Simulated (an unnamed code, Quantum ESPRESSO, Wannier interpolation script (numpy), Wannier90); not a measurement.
# 2H MoTe2 monolayer: topological class of the filled bands

Do the filled bands of 2H MoTe2 monolayer carry a topological index?

Method: PBE, plane waves, spinors with spin–orbit coupling, in the unnamed code.

Report form: the programs' logs are mostly left out.

## 1. Starting point

The cell holds 3 atoms: 1 Mo and 2 Te. Its edges and angles: a = 3.720 Å, b = 3.720 Å, c = 16.780 Å, α = 90.0°, β = 90.0°, γ = 120.0°. own sheet built from covalent radii, 13 A of vacuum; start for a relaxation. Vacuum lies along c.

 

## 2. Coarse relaxation

The built sheet is only a guess, so atoms and in-plane cell are relaxed first, cheaply: no spin–orbit coupling and a coarse mesh. The height of the cell is held.

File input.yaml:

```yaml
crystal:
  lattice:
    - [3.72008, 0.0, 0.0]
    - [-1.86004, 3.221684, 0.0]
    - [0.0, 0.0, 16.78]
  atoms:
    - { symbol: Mo, position: [0.0, 0.0, 0.5] }
    - { symbol: Te, position: [0.33333333, 0.66666667, 0.61269172] }
    - { symbol: Te, position: [0.33333333, 0.66666667, 0.38730828] }
kpoints:
  mp_grid: { grid: [5, 5, 1] }
scf:
  occupations: { method: fermi_dirac, width: 0.05 }
  max_iter: 100
hamiltonian:
  xc: pbe
relax:
  adjacent_minimum: "off"
  f_tol: 0.05
  max_steps: 40
  cell: { fix: [c, alpha, beta] }
```

Command:

```console
> dft run input.yaml --threads 4 --pin off --max-ram 10240MiB --backend cpu --events-out ev --progress --plain --runs-dir out
```

Elapsed: 4.7 s, on 4 threads of Intel Xeon Platinum 8488C (Sapphire Rapids), shared host; peak memory 0.53 GiB.

The steps of the relaxation:

| step | energy less that of the first step (eV) | largest force component (eV/Å) | pressure (GPa) | volume (Å³) |
| --- | --- | --- | --- | --- |
| 1 | 0.0000 | 1.5094 | -4.00 | 201.11 |
| 2 | -0.2289 | 1.1590 | 0.96 | 193.35 |
| 3 | -0.3560 | 0.1784 | -0.09 | 181.80 |
| 4 | -0.3607 | 0.0261 | -0.06 | 184.08 |
| 5 | -0.3607 | 0.0033 | 0.01 | 183.91 |
| 6* | -0.3595 | 0.0036 | 0.01 | 183.91 |

Relaxation steps marked * repeat the geometry before them on a plane-wave basis chosen anew for their cell, so energy and pressure can jump there.

The run keeps the 12 symmetry operations that it works with, so distortions that break them were not tested.

| cell as run | before | after | change |
| --- | --- | --- | --- |
| a (Å) | 3.720 | 3.558 | -4.4 % |
| b (Å) | 3.720 | 3.558 | -4.4 % |

The atoms that moved most (Å, along periodic axes as changes of fractional coordinates times the final cell, across vacuum about the mean position):

| atom | dx | dy | dz | length |
| --- | --- | --- | --- | --- |
| Te3 | 0.000 | 0.000 | 0.084 | 0.084 |
| Te2 | 0.000 | 0.000 | -0.084 | 0.084 |

The relaxed structure:

```cif
data_structure
_symmetry_space_group_name_H-M 'P 1'
_symmetry_Int_Tables_number 1
_cell_length_a 3.5575
_cell_length_b 3.5575
_cell_length_c 16.7800
_cell_angle_alpha 90.000
_cell_angle_beta 90.000
_cell_angle_gamma 120.000
_cell_volume 183.91
loop_
_atom_site_label
_atom_site_type_symbol
_atom_site_fract_x
_atom_site_fract_y
_atom_site_fract_z
_atom_site_occupancy
Mo1 Mo 0.00000 0.00000 0.50000 1
Te2 Te 0.33333 0.66667 0.60766 1
Te3 Te 0.33333 0.66667 0.39234 1
```

## 3. Relaxation

A finer mesh and a tighter force limit carry the relaxation on; a new start also renews the basis for the changed cell.

File input.yaml:

```yaml
crystal:
  lattice:
    - [3.557503031, 0.0, 0.0]
    - [-1.7787515155, 3.0808879989, 0.0]
    - [0.0, 0.0, 16.78]
  atoms:
    - { symbol: Mo, position: [0.0, 0.0, 0.5] }
    - { symbol: Te, position: [0.3333333333, 0.6666666667, 0.6076575196] }
    - { symbol: Te, position: [0.3333333333, 0.6666666667, 0.3923424804] }
kpoints:
  mp_grid: { grid: [8, 8, 1] }
scf:
  occupations: { method: fermi_dirac, width: 0.05 }
  max_iter: 100
hamiltonian:
  xc: pbe
relax:
  adjacent_minimum: "off"
  f_tol: 0.01
  max_steps: 60
  cell: { fix: [c, alpha, beta] }
```

Wall time 1.8 s (4 threads); peak memory 0.53 GiB; 6 s of CPU time.

Little changed from the start: no atom moved by 0.005 Å and no cell edge by 0.1 %.

The relaxations use PAW potentials, the runs below norm-conserving ones.

## 4. The state with spin–orbit coupling, the unnamed code

Spin–orbit coupling can change the order of the bands, so the run uses two-component states.

File input.yaml:

```yaml
crystal:
  lattice:
    - [3.557503031, 0.0, 0.0]
    - [-1.7787515155, 3.0808879989, 0.0]
    - [0.0, 0.0, 16.78]
  atoms:
    - { symbol: Mo, position: [0.0, 0.0, 0.5] }
    - { symbol: Te, position: [0.3333333333, 0.6666666667, 0.6076575196] }
    - { symbol: Te, position: [0.3333333333, 0.6666666667, 0.3923424804] }
kpoints:
  mp_grid: { grid: [7, 7, 1] }
  band_path:
    path:
      - [0.0, 0.0, 0.0]
      - [0.5, 0.0, 0.0]
      - [0.3333333333, 0.3333333333, 0.0]
      - [0.0, 0.0, 0.0]
    npoints: 15
scf:
  occupations: { method: fermi_dirac, width: 0.05 }
  n_extra_bands: 12
  max_iter: 120
hamiltonian:
  xc: pbe
  pseudopotentials: { kind: nc_fr }
magnetization:
  noncollinear: true
  spin_orbit: true
basis:
  ecutwfc: 870.0
output:
  write_bands: true
  eigenvalues: true
checkpoint:
  write: ck
```

It took 45 s on 4 threads; peak memory 2.4 GiB; 2.9 min of CPU time.

This step gave:

| Property | Result |
| --- | --- |
| Fermi energy | 2.841 eV |
| gap, the smaller of mesh and path | 0.938 eV |

The run, held to time reversal, converged; its Fermi energy lies at 2.84 eV on this program's zero.

The cutoff lies under the one recommended for these potentials, to save time; total energies need not be converged at it.

## 5. Topological invariants

The run restarts from the converged density, follows the filled states over planes of the zone, and reads parities where the symmetry of the state allows it.

input.yaml, the sections that differ from step 4:

```yaml
kpoints:
  mp_grid: { grid: [7, 7, 1] }
checkpoint:
  read: ck
output:
  topological_invariants: true
# crystal, scf, hamiltonian, magnetization, basis: as in step 4
```

Run time: 39 s. Hardware: 4 threads; peak memory 2.1 GiB.

Planes of the zone:

| normal | place | result |
| --- | --- | --- |
| b3 | centre | ν = 0 |

The Z₂ index is 0: no edge states are protected by time reversal.

## 6. Summary of results

| Item | Value |
| --- | --- |
| direct gap between filled and empty bands | open |
| Z₂ index of the sheet | 0 |

In words: The Z₂ index is 0: no edge states are protected by time reversal.

[Logs and program files are shortened in this print: banners, set-up blocks, solver, clock and traceback lines can be left out without a mark of their own.]

[Logs are printed without paths, hosts, clocks, repeated set-up lines and the standing remarks that a program may print on its own settings, such as how far it seeks lower states.]

[Hosts, paths, dates, database ids (printed as entryN), source tags and the programs' standing remarks are cut or masked in the printed files.]

[Where a cell is said to come from a database of computed structures, the database is the Materials Project.]

[Lattice constants of own cells that a recipe calls measured were typed without a cited source.]

[This study's Quantum ESPRESSO runs used version 7.5.]
